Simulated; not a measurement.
# SiC/MoS2/Mg: a contact from a semiconductor to a metal, part 2 of 2

Aim: where the metal's Fermi level sits in the semiconductor's gap in SiC/MoS2/Mg, and what the stack passes. The semiconductor is SiC zinc blende(111), undoped, with its far face capped by hydrogen, and the metal is Mg hcp(0001), with MoS2 3R layers between them (two layers in the relaxed core). After relaxation the nearest pair at the metal is Mg–S at 2.86 Å, at a slant. The common net has a side of 3.097 Å, which strains the semiconductor by +0.0 %, the layer between by -2.3 % and the metal by -2.9 %, against typed lattice constants near PBE's. The first steps treat the bulk crystals alone.

PBE+D3(BJ) DFT, plane waves, PAW files (the session's first sound run).

So far. Step 4 (Relaxation): The largest force component on a free atom ends at 0.019 eV/Å. At one or more of this run's solves the program warned of density in the dipole ramp over its bound, where dipole, forces and levels can be off. Step 5 (The contact's transmission, atomic planes in the …): The semiconductor's channels close between -1.15 and +0.20 eV.

**6. The contact's transmission, atomic planes in the barrier 6, gap between the electrodes 13.87 Å**

System of this step: SiC/MoS2/Mg. The cell holds 33 atoms: 7 C, 7 Si, 4 S, 2 Mo, 12 Mg and 1 H. Its edges and angles: a = 3.097 Å, b = 3.097 Å, c = 72.602 Å, α = 90.0°, β = 90.0°, γ = 120.0°. Regions: left electrode, 14 atoms (7 C and 7 Si); barrier, 6 atoms (4 S and 2 Mo); right electrode, 12 atoms (12 Mg). Vacuum lies along c.

A thicker layer between them.

input.yaml

```yaml
crystal:
  lattice:
    - [3.097, 0.0, 0.0]
    - [-1.5485, 2.6820806755, 0.0]
    - [0.0, 0.0, 72.6015862875]
  atoms:
    - { symbol: C, position: [0.66666667, 0.33333333, 0.1115678102] }
    - { symbol: Si, position: [0.0, 0.0, 0.1201437721] }
    - { symbol: C, position: [0.0, 0.0, 0.1461036434] }
    - { symbol: Si, position: [0.33333333, 0.66666667, 0.1546796053] }
    - { symbol: C, position: [0.33333333, 0.66666667, 0.1806394766] }
    - { symbol: Si, position: [0.66666667, 0.33333333, 0.1892154385] }
    - { symbol: C, position: [0.66666667, 0.33333333, 0.2151753098] }
    - { symbol: Si, position: [0.0, 0.0, 0.2237512717] }
[... 21 atom lines left out ...]
    - { symbol: Mg, position: [0.0, 0.0, 0.8334221154] }
    - { symbol: Mg, position: [0.33333333, 0.66666667, 0.8685027446] }
    - { symbol: Mg, position: [0.0, 0.0, 0.9035833739] }
    - { symbol: H, position: [0.66666667, 0.33333333, 0.0964166261] }
kpoints:
  mp_grid: { grid: [12, 12, 1] }
scf:
  occupations: { method: fermi_dirac, width: 0.1 }
  max_iter: 150
hamiltonian:
  xc: pbe
efield:
  axis: 3
  dipole_correction: true
output:
  transmission:
    kmesh: [18, 18]
    e_range: [-2.5, 2.5]
    de: 0.05
    leads: [[5, 7], [26, 28]]
  dos: { projected: true, e_range: [-6, 5], de: 0.05 }
  write_potential: true
  write_density: true
  volumetric_format: npy
```

Started as:

```console
dft run input.yaml --threads 4 --pin off --max-ram 10240MiB --backend cpu --events-out ev --progress --plain --runs-dir out
```

It took 3.6 min on 4 threads of Arm Neoverse V2, shared host; peak memory 3.1 GiB; 14 min of CPU time.

Numbers from this step:

- free energy: -42835.1048 eV
- Fermi energy: 6.805 eV
- potential step in the lower lead: 31.2 meV
- potential step in the upper lead: 9.5 meV

One spin. The transmission, zone mean by energy, zero at the Fermi level:

| energy (eV) | transmission, zone mean |
| --- | --- |
| -2.400 | 0.0675 |
| -2.250 | 0.108 |
| -2.200 | 0.0960 |
| -2.000 | 0.105 |
| -1.800 | 0.0208 |
| -1.600 | 4.2e-4 |
| -1.400 | 4.9e-6 |
| -1.200 | 2.6e-4 |
| -1.000 | 0 |
| -0.800 | 0 |
| -0.600 | 0 |
| -0.400 | 0 |
| -0.200 | 0 |
| 0.000 | 0 |
| 0.200 | 4.2e-6 |
| 0.400 | 2.6e-5 |
| 0.600 | 6.1e-5 |
| 0.800 | 7.4e-4 |
| 1.000 | 0.00295 |
| 1.200 | 0.0310 |
| 1.400 | 0.0642 |
| 1.600 | 0.117 |
| 1.800 | 0.191 |
| 2.000 | 0.227 |
| 2.050 | 0.267 |
| 2.200 | 0.128 |
| 2.400 | 0.0819 |

One spin. Table of open channels, zone mean by energy, zero at the Fermi level:

| energy (eV) | lower lead | upper lead |
| --- | --- | --- |
| -2.400 | 1.32 | 0.873 |
| -2.200 | 0.991 | 0.920 |
| -2.000 | 0.75 | 0.948 |
| -1.800 | 0.565 | 0.944 |
| -1.600 | 0.380 | 0.907 |
| -1.400 | 0.194 | 0.963 |
| -1.200 | 0.0401 | 1.02 |
| -1.000 | 0 | 0.929 |
| -0.800 | 0 | 0.910 |
| -0.600 | 0 | 0.713 |
| -0.400 | 0 | 0.744 |
| -0.200 | 0 | 0.818 |
| 0.000 | 0 | 0.744 |
| 0.200 | 0.00926 | 0.892 |
| 0.400 | 0.0648 | 0.954 |
| 0.600 | 0.0648 | 1.16 |
| 0.800 | 0.120 | 1.31 |
| 1.000 | 0.176 | 1.25 |
| 1.200 | 0.213 | 1.25 |
| 1.400 | 0.306 | 1.32 |
| 1.600 | 0.343 | 1.32 |
| 1.800 | 0.398 | 1.23 |
| 2.000 | 0.528 | 1.23 |
| 2.200 | 0.565 | 1.30 |
| 2.400 | 0.602 | 1.50 |

Projected DOS an atom over height of the atomic layer and energy from the Fermi level. Layers: H C Si C Si C Si C Si C Si C Si C Si S Mo S S Mo S Mg Mg Mg Mg Mg Mg Mg Mg Mg Mg Mg Mg; projections on atoms miss part of the total, and the computed bands can run out at the top of the range; a column is the mean of 3 neighbouring layers, the last of those left over.

Values in states/eV, 22 rows by 11 columns, each cell a mean:
```
0.21 0.21 0.27 0.22 0.25 0.04 0.06 0.02 0.02 0.02 0.02
0.29 0.30 0.34 0.25 0.32 0.05 0.07 0.03 0.04 0.04 0.05
0.23 0.29 0.35 0.24 0.26 0.29 0.19 0.06 0.06 0.06 0.05
0.19 0.20 0.27 0.24 0.41 0.67 0.27 0.07 0.06 0.06 0.06
0.15 0.13 0.12 0.12 0.20 0.43 0.48 0.09 0.08 0.09 0.07
0.06 0.11 0.15 0.11 0.16 0.82 0.75 0.10 0.08 0.07 0.08
0.03 0.09 0.09 0.09 0.12 1.15 0.82 0.08 0.08 0.08 0.09
0.01 0.05 0.06 0.07 0.12 1.07 1.27 0.10 0.09 0.10 0.12
0.01 0.03 0.04 0.03 0.05 0.18 0.69 0.15 0.15 0.15 0.15
0.00 0.00 0.00 0.01 0.14 0.21 0.29 0.13 0.13 0.15 0.12
0.00 0.00 0.00 0.05 0.45 0.24 0.18 0.15 0.12 0.11 0.12
0.00 0.00 0.00 0.00 0.01 0.06 0.11 0.19 0.15 0.13 0.16
0.08 0.07 0.04 0.05 0.01 0.29 0.14 0.20 0.18 0.19 0.22
0.21 0.34 0.24 0.31 0.08 0.84 0.54 0.24 0.24 0.25 0.28
0.23 0.46 0.32 0.42 0.18 0.55 0.73 0.25 0.28 0.28 0.30
0.34 0.66 0.42 0.63 0.33 0.94 0.69 0.24 0.26 0.25 0.28
0.31 0.59 0.42 0.62 0.41 0.90 0.82 0.22 0.29 0.29 0.26
0.36 0.66 0.51 0.62 0.46 0.69 0.85 0.22 0.24 0.24 0.25
0.31 0.60 0.49 0.58 0.52 0.85 0.86 0.26 0.28 0.28 0.27
0.35 0.50 0.38 0.48 0.42 0.80 0.82 0.19 0.22 0.22 0.21
0.30 0.36 0.32 0.41 0.36 0.71 0.56 0.15 0.20 0.19 0.18
0.41 0.32 0.32 0.38 0.33 0.55 0.97 0.16 0.15 0.15 0.15
```
Columns: height of the atomic layer (Å) from 7.94 to 63.0 (not evenly spaced); rows upwards: energy from the Fermi level (eV) from -6 to 5.

The semiconductor's channels close between -1.15 and +0.20 eV. In the worse lead the potential repeats within 31 meV, which the program flags as too much for a lead, so a field runs through the lead, as a polar stacking gives, or the lead is short. At one or more of this run's solves the program warned of density in the dipole ramp over its bound, where dipole, forces and levels can be off.

**7. The contact's transmission, atomic planes in the barrier 9, gap between the electrodes 19.9 Å**

System of this step: SiC/MoS2/Mg. The cell holds 36 atoms: 7 C, 7 Si, 6 S, 3 Mo, 12 Mg and 1 H. Its edges and angles: a = 3.097 Å, b = 3.097 Å, c = 78.634 Å, α = 90.0°, β = 90.0°, γ = 120.0°. Regions: left electrode, 14 atoms (7 C and 7 Si); barrier, 9 atoms (6 S and 3 Mo); right electrode, 12 atoms (12 Mg). Vacuum lies along c.

input.yaml

```yaml
crystal:
  lattice:
    - [3.097, 0.0, 0.0]
    - [-1.5485, 2.6820806755, 0.0]
    - [0.0, 0.0, 78.6341349306]
  atoms:
    - { symbol: C, position: [0.66666667, 0.33333333, 0.1030086998] }
    - { symbol: Si, position: [0.0, 0.0, 0.1109267425] }
    - { symbol: C, position: [0.0, 0.0, 0.1348950591] }
    - { symbol: Si, position: [0.33333333, 0.66666667, 0.1428131017] }
    - { symbol: C, position: [0.33333333, 0.66666667, 0.1667814183] }
    - { symbol: Si, position: [0.66666667, 0.33333333, 0.1746994609] }
    - { symbol: C, position: [0.66666667, 0.33333333, 0.1986677775] }
    - { symbol: Si, position: [0.0, 0.0, 0.2065858202] }
[... 24 atom lines left out ...]
    - { symbol: Mg, position: [0.66666667, 0.33333333, 0.8462014153] }
    - { symbol: Mg, position: [0.0, 0.0, 0.8785907756] }
    - { symbol: Mg, position: [0.66666667, 0.33333333, 0.910980136] }
    - { symbol: H, position: [0.66666667, 0.33333333, 0.089019864] }
kpoints:
  mp_grid: { grid: [12, 12, 1] }
scf:
  occupations: { method: fermi_dirac, width: 0.1 }
  max_iter: 150
hamiltonian:
  xc: pbe
efield:
  axis: 3
  dipole_correction: true
output:
  transmission:
    kmesh: [18, 18]
    e_range: [-2.5, 2.5]
    de: 0.05
    leads: [[5, 7], [29, 31]]
  dos: { projected: true, e_range: [-6, 5], de: 0.05 }
  write_potential: true
  write_density: true
  volumetric_format: npy
```

The job ended after 4.3 min (4 threads; peak memory 3.7 GiB).

The semiconductor's channels close between -1.15 and +0.20 eV. In the worse lead the potential repeats within 32 meV, which the program flags as too much for a lead, so a field runs through the lead, as a polar stacking gives, or the lead is short. At one or more of this run's solves the program warned of density in the dipole ramp over its bound, where dipole, forces and levels can be off.

**8. Comparing the runs**

Times are for 4 threads of Arm Neoverse V2, shared host. The series side by side:

| no. | gap between the electrodes (Å) | potential step in the lower lead (meV) | time | memory (GiB) |
| --- | --- | --- | --- | --- |
| 1 | 7.83 | 28.3 | 2.9 min | 2.7 |
| 2 | 13.87 | 31.2 | 3.6 min | 3.1 |
| 3 | 19.9 | 32 | 4.3 min | 3.7 |

The runs together. Transmission, zone mean against energy, zero at the Fermi level:

| energy (eV) | 7.83 | 13.87 | 19.9 |
| --- | --- | --- | --- |
| -2.400 | 0.169 | 0.0675 | 0.0845 |
| -2.250 | 0.228 | 0.108 | 0.144 |
| -2.200 | 0.236 | 0.0960 | 0.123 |
| -2.000 | 0.106 | 0.105 | 0.0454 |
| -1.800 | 0.0372 | 0.0208 | 0.0314 |
| -1.600 | 0.00255 | 4.2e-4 | 1.8e-4 |
| -1.400 | 2.1e-4 | 4.9e-6 | 9.9e-7 |
| -1.200 | 5.0e-4 | 2.6e-4 | 3.6e-4 |
| -1.000 | 0 | 0 | 0 |
| -0.800 | 0 | 0 | 0 |
| -0.600 | 0 | 0 | 0 |
| -0.400 | 0 | 0 | 0 |
| -0.200 | 0 | 0 | 0 |
| 0.000 | 0 | 0 | 0 |
| 0.200 | 1.8e-4 | 4.2e-6 | 6.3e-9 |
| 0.400 | 0.00183 | 2.6e-5 | 9.1e-8 |
| 0.600 | 0.00719 | 6.1e-5 | 3.3e-7 |
| 0.800 | 0.0305 | 7.4e-4 | 1.3e-5 |
| 1.000 | 0.0568 | 0.00295 | 1.2e-4 |
| 1.200 | 0.0739 | 0.0310 | 0.00623 |
| 1.400 | 0.0998 | 0.0642 | 0.0389 |
| 1.600 | 0.116 | 0.117 | 0.0351 |
| 1.800 | 0.123 | 0.191 | 0.120 |
| 2.000 | 0.134 | 0.227 | 0.199 |
| 2.050 | 0.143 | 0.267 | 0.166 |
| 2.150 | 0.181 | 0.153 | 0.0646 |
| 2.200 | 0.181 | 0.128 | 0.0519 |
| 2.400 | 0.152 | 0.0819 | 0.126 |

**9. The first cell with another functional, cutoff 500 eV**

This step: r2SCAN DFT, plane waves, PAW files; ballistic transmission by layer matching between semi-infinite leads.

System of this step: SiC/MoS2/Mg. The cell holds 30 atoms: 7 C, 7 Si, 2 S, 1 Mo, 12 Mg and 1 H. Its edges and angles: a = 3.097 Å, b = 3.097 Å, c = 66.569 Å, α = 90.0°, β = 90.0°, γ = 120.0°. Regions: left electrode, 14 atoms (7 C and 7 Si); barrier, 3 atoms (2 S and 1 Mo); right electrode, 12 atoms (12 Mg). Vacuum lies along c.

r2SCAN opens the gap somewhat, so the first cell is run again with it to see how the barriers share the change.

input.yaml

```yaml
crystal:
  lattice:
    - [3.097, 0.0, 0.0]
    - [-1.5485, 2.6820806755, 0.0]
    - [0.0, 0.0, 66.5690376445]
  atoms:
    - { symbol: C, position: [0.66666667, 0.33333333, 0.1216781898] }
    - { symbol: Si, position: [0.0, 0.0, 0.1310313134] }
    - { symbol: C, position: [0.0, 0.0, 0.1593436927] }
    - { symbol: Si, position: [0.33333333, 0.66666667, 0.1686968162] }
    - { symbol: C, position: [0.33333333, 0.66666667, 0.1970091955] }
    - { symbol: Si, position: [0.66666667, 0.33333333, 0.206362319] }
    - { symbol: C, position: [0.66666667, 0.33333333, 0.2346746983] }
    - { symbol: Si, position: [0.0, 0.0, 0.2440278219] }
[... 18 atom lines left out ...]
    - { symbol: Mg, position: [0.33333333, 0.66666667, 0.8183266712] }
    - { symbol: Mg, position: [0.66666667, 0.33333333, 0.85658634] }
    - { symbol: Mg, position: [0.33333333, 0.66666667, 0.8948460088] }
    - { symbol: H, position: [0.66666667, 0.33333333, 0.1051539912] }
kpoints:
  mp_grid: { grid: [12, 12, 1] }
scf:
  occupations: { method: fermi_dirac, width: 0.1 }
  max_iter: 150
hamiltonian:
  xc: r2scan
efield:
  axis: 3
  dipole_correction: true
output:
  transmission:
    kmesh: [18, 18]
    e_range: [-2.5, 2.5]
    de: 0.05
    leads: [[5, 7], [23, 25]]
  dos: { projected: true, e_range: [-6, 5], de: 0.05 }
  write_potential: true
  write_density: true
  volumetric_format: npy
```

Elapsed: 4.3 min, on 4 threads; peak memory 4.1 GiB; 17 min of CPU time.

This step gave:

```
free energy                      : -36152.1619 eV
Fermi energy                     : 6.314 eV
channels of the upper lead       : 0.7068
potential step in the lower lead : 21.9 meV
potential step in the upper lead : 8.6 meV
```

One spin. Table of transmission, zone mean by energy, zero at the Fermi level:

| energy (eV) | transmission, zone mean |
| --- | --- |
| -2.50 | 0.210 |
| -2.40 | 0.219 |
| -2.35 | 0.191 |
| -2.15 | 0.0961 |
| -2.00 | 0.0437 |
| -1.80 | 0.00234 |
| -1.65 | 3.0e-4 |
| -1.45 | 0 |
| -1.30 | 0 |
| -1.10 | 0 |
| -0.95 | 0 |
| -0.80 | 0 |
| -0.60 | 0 |
| -0.45 | 0 |
| -0.25 | 0 |
| -0.10 | 0 |
| 0.00 | 0 |
| 0.10 | 0 |
| 0.25 | 0 |
| 0.45 | 0.00119 |
| 0.60 | 0.00529 |
| 0.80 | 0.0162 |
| 0.95 | 0.0411 |
| 1.10 | 0.0579 |
| 1.30 | 0.0728 |
| 1.45 | 0.0853 |
| 1.65 | 0.113 |
| 1.75 | 0.127 |
| 1.80 | 0.119 |
| 2.00 | 0.0909 |
| 2.15 | 0.106 |
| 2.30 | 0.172 |
| 2.35 | 0.156 |
| 2.50 | 0.159 |

One spin. The open channels, zone mean by energy, zero at the Fermi level:

| energy (eV) | lower lead | upper lead |
| --- | --- | --- |
| -2.400 | 0.972 | 0.920 |
| -2.200 | 0.657 | 0.938 |
| -2.000 | 0.472 | 0.944 |
| -1.800 | 0.361 | 0.907 |
| -1.600 | 0.157 | 0.963 |
| -1.400 | 0.0216 | 0.963 |
| -1.200 | 0 | 0.948 |
| -1.000 | 0 | 0.873 |
| -0.800 | 0 | 0.880 |
| -0.600 | 0 | 0.713 |
| -0.400 | 0 | 0.725 |
| -0.200 | 0 | 0.744 |
| 0.000 | 0 | 0.707 |
| 0.200 | 0 | 0.855 |
| 0.400 | 0.00926 | 0.917 |
| 0.600 | 0.0648 | 0.954 |
| 0.800 | 0.120 | 1.19 |
| 1.000 | 0.139 | 1.25 |
| 1.200 | 0.176 | 1.25 |
| 1.400 | 0.231 | 1.32 |
| 1.600 | 0.306 | 1.29 |
| 1.800 | 0.343 | 1.25 |
| 2.000 | 0.398 | 1.18 |
| 2.200 | 0.528 | 1.19 |
| 2.400 | 0.565 | 1.30 |

Projected DOS an atom over height of the atomic layer and energy from the Fermi level. Layers: H C Si C Si C Si C Si C Si C Si C Si S Mo S Mg Mg Mg Mg Mg Mg Mg Mg Mg Mg Mg Mg; projections on atoms miss part of the total, and the computed bands can run out at the top of the range; a column is the mean of 2 neighbouring layers, the last of those left over.

Values in states/eV, 22 rows by 15 columns, each cell a mean:
```
0.20 0.35 0.30 0.32 0.28 0.28 0.30 0.19 0.11 0.03 0.03 0.03 0.03 0.04 0.05
0.18 0.29 0.28 0.26 0.27 0.22 0.24 0.17 0.14 0.06 0.05 0.05 0.06 0.06 0.06
0.15 0.23 0.28 0.30 0.28 0.27 0.26 0.21 0.28 0.07 0.06 0.06 0.06 0.05 0.05
0.14 0.15 0.15 0.16 0.16 0.16 0.23 0.51 0.42 0.08 0.06 0.07 0.07 0.06 0.06
0.07 0.13 0.15 0.14 0.15 0.14 0.17 0.28 0.42 0.09 0.09 0.07 0.07 0.08 0.07
0.02 0.07 0.09 0.09 0.10 0.09 0.09 0.27 0.71 0.09 0.07 0.08 0.08 0.06 0.08
0.01 0.05 0.08 0.07 0.07 0.08 0.08 0.26 0.96 0.07 0.06 0.06 0.06 0.07 0.09
0.01 0.03 0.05 0.06 0.06 0.05 0.06 0.33 1.33 0.09 0.10 0.09 0.09 0.11 0.13
0.00 0.01 0.02 0.02 0.02 0.03 0.05 0.33 1.02 0.15 0.14 0.15 0.15 0.14 0.14
0.00 0.00 0.00 0.00 0.00 0.01 0.05 0.22 0.29 0.15 0.13 0.15 0.15 0.12 0.09
0.00 0.00 0.00 0.00 0.01 0.05 0.10 0.52 0.47 0.11 0.11 0.08 0.08 0.11 0.11
0.00 0.00 0.00 0.00 0.00 0.01 0.02 0.08 0.20 0.18 0.14 0.13 0.12 0.12 0.16
0.05 0.03 0.01 0.01 0.00 0.00 0.00 0.01 0.12 0.18 0.15 0.16 0.17 0.17 0.22
0.19 0.16 0.18 0.19 0.18 0.13 0.05 0.07 0.37 0.22 0.18 0.20 0.20 0.21 0.25
0.23 0.28 0.33 0.34 0.31 0.27 0.17 0.26 0.89 0.20 0.24 0.23 0.24 0.24 0.25
0.32 0.49 0.50 0.46 0.48 0.43 0.34 0.37 0.62 0.22 0.24 0.25 0.24 0.24 0.28
0.32 0.56 0.52 0.46 0.53 0.54 0.41 0.52 0.80 0.20 0.28 0.26 0.26 0.27 0.26
0.32 0.64 0.47 0.56 0.49 0.61 0.53 0.48 0.74 0.18 0.23 0.25 0.24 0.22 0.24
0.29 0.51 0.45 0.47 0.47 0.44 0.55 0.54 0.73 0.20 0.24 0.22 0.24 0.23 0.23
0.32 0.52 0.54 0.52 0.52 0.52 0.57 0.57 0.74 0.18 0.25 0.25 0.23 0.25 0.21
0.33 0.38 0.44 0.37 0.40 0.38 0.40 0.49 0.60 0.16 0.18 0.19 0.19 0.19 0.18
0.37 0.30 0.34 0.34 0.34 0.36 0.41 0.44 0.69 0.13 0.19 0.20 0.19 0.19 0.15
```
Columns: height of the atomic layer (Å) from 7.55 to 58.3 (not evenly spaced); rows upwards: energy from the Fermi level (eV) from -6 to 5.

The semiconductor's channels close between -1.40 and +0.35 eV. In the worse lead the potential repeats within 22 meV, which the program lets pass. At one or more of this run's solves the program warned of density in the dipole ramp over its bound, where dipole, forces and levels can be off.

**10. A repeat with changed settings**

This step: PBE DFT, plane waves, PAW files; ballistic transmission by layer matching between semi-infinite leads; changed: magnetization.spin_polarized = "many".

The setting was drawn as a possible misstep, on purpose. Where the input is shown as a difference, that is against the step before, not the twin.

Changes to input.yaml since step 9:

```diff
@@ -42,3 +42,3 @@
 hamiltonian:
-  xc: r2scan
+  xc: pbe
 efield:
@@ -56 +56,3 @@
   volumetric_format: npy
+magnetization:
+  spin_polarized: many
```

Elapsed: 0.02 s, on 4 threads; peak memory 0.022 GiB.

The input was rejected at the start.

The program's message: “Error: YAML parse error: error: line 58 column 19: invalid boolean (strict mode expects true/false)”

The change that led to it: magnetization.spin_polarized = "many".

**11. Summary of results**

| Property | Result |
| --- | --- |
| valence edge of the semiconductor lead against the Fermi level, 3 planes | -1.15 eV |
| conduction edge of the semiconductor lead against the Fermi level, 3 planes | +0.20 eV |
| valence edge of the semiconductor lead against the Fermi level, 6 planes | -1.15 eV |
| conduction edge of the semiconductor lead against the Fermi level, 6 planes | +0.20 eV |
| valence edge of the semiconductor lead against the Fermi level, 9 planes | -1.15 eV |
| conduction edge of the semiconductor lead against the Fermi level, 9 planes | +0.20 eV |
| valence edge of the semiconductor lead against the Fermi level, r2SCAN | -1.40 eV |
| conduction edge of the semiconductor lead against the Fermi level, r2SCAN | +0.35 eV |

In words: The metal's Fermi level lies in the gap of the semiconductor, 0.20 eV under the first conduction channel and 1.15 eV over the last valence one, as read in the lead, away from the contact; bands can bend on the way there. The edges are read from the typed mesh and energy grid, to 0.05 eV at best; the semiconductor's potential still steps by 28 meV a period, so they depend on where the lead is cut. Adding 6 atomic planes to the layer under the metal moves the conduction edge by +0.00 eV, about one grid step or less. r2SCAN moves the edges to -1.40 and +0.35 eV, 1.75 eV apart on the grid against 1.35 eV. The semiconductor is undoped and only a few nanometres thick, with its far face capped by hydrogen. A semilocal functional narrows gaps, and the two barriers add up to the gap, so their sum is too small. No spin-orbit coupling, phonons, disorder or image charges enter; the interfaces are ordered, one cell wide and lattice-matched by strain. Semilocal gaps are too small, which can bring a band edge of the barrier nearer to the Fermi level than it is.

[Logs are printed without paths, hosts, clocks, repeated set-up lines and the standing remarks that a program may print on its own settings, such as how far it seeks lower states.]

[Hosts, paths, dates, database ids (printed as entryN), source tags and the programs' standing remarks are cut or masked in the printed files.]
